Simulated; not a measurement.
Entries from a set of simulations; values are calculated unless marked as measured.

Tc of Cu-Rh-Rh-Cu stack of (111) layers from its phonons. The cell holds 4 atoms: 2 Cu and 2 Rh. Its edges and angles: a = 2.614 Å, b = 2.614 Å, c = 36.964 Å, α = 90.0°, β = 90.0°, γ = 120.0°. Vacuum lies along c. The calculation used DFT PBEsol, scalar-relativistic, plane waves, PAW; PAW set soft_1, with cutoff 420 eV, 12×12×1 k-mesh, Methfessel-Paxton occupations, smearing width 0.2 eV, 24×24×1 scattering mesh, 3×3×1 q-mesh, PAW set soft 1 in one of its runs. The meshes are q 3×3×1, k 12×12×1, scattering 24×24×1. The coupling constant λ is 0.559 and the log mean phonon energy ħω_log is 17.4 meV. The Allen–Dynes Tc at μ* = 0.1 is 3.79 K and the Allen–Dynes Tc at μ* = 0.13 is 2.53 K. The anisotropic Eliashberg Tc at μ* = 0.1 is 4.02 K and the anisotropic Eliashberg Tc at μ* = 0.13 is 2.88 K. It took 9 runs, 51 min in all on 4 threads of Arm Neoverse V1, shared host (the runs of this entry). In the last run (PBEsol, q 3×3×1, k 12×12×1, scattering 24×24×1), with λ = 0.56 and ħω_log = 17.4 meV, Tc at μ* = 0.13 is 2.5 K by McMillan's formula, 2.5 K by Allen and Dynes's and 2.9 K by the anisotropic Eliashberg equations. Raising μ* from 0.10 to 0.16 lowers the Allen–Dynes value from 3.8 to 1.5 K. Values taken over the cell's volume include its vacuum. The program's warnings: eigensolver not converged and symmetry narrowed by fft grid. The resistivity is not converged: the component that moves most changes by 30 % between the two finest meshes at 300 K. The structure is a hand-built model. By the run's own test λ is not converged in the fine mesh: it moves by 33 % between the two finest, and by up to 58 % in the other runs. The run's transport test calls it not converged in the mesh; ρ(300 K) moves by 30 % in the component that moves most. μ* is a typed number, phonons are harmonic, and spin fluctuations are left out; at μ* = 0.13 McMillan's formula turns 1 % in λ into about 4.1 % in Tc.

```xyz
4
Lattice="2.6137 0.0000 0.0000 -1.3069 2.2635 0.0000 0.0000 0.0000 36.9636" Properties=species:S:1:pos:R:3
Cu    0.0000    0.0000    5.5929
Rh    0.0000    1.5090    7.7014
Rh    1.3069    0.7545    9.8804
Cu    0.0000    0.0000   11.9889
```

[Logs are printed without paths, hosts, clocks, repeated set-up lines and the standing remarks that a program may print on its own settings, such as how far it seeks lower states.]

[Hosts, paths, dates, database ids (printed as entryN), source tags and the programs' standing remarks are cut or masked in the printed files.]
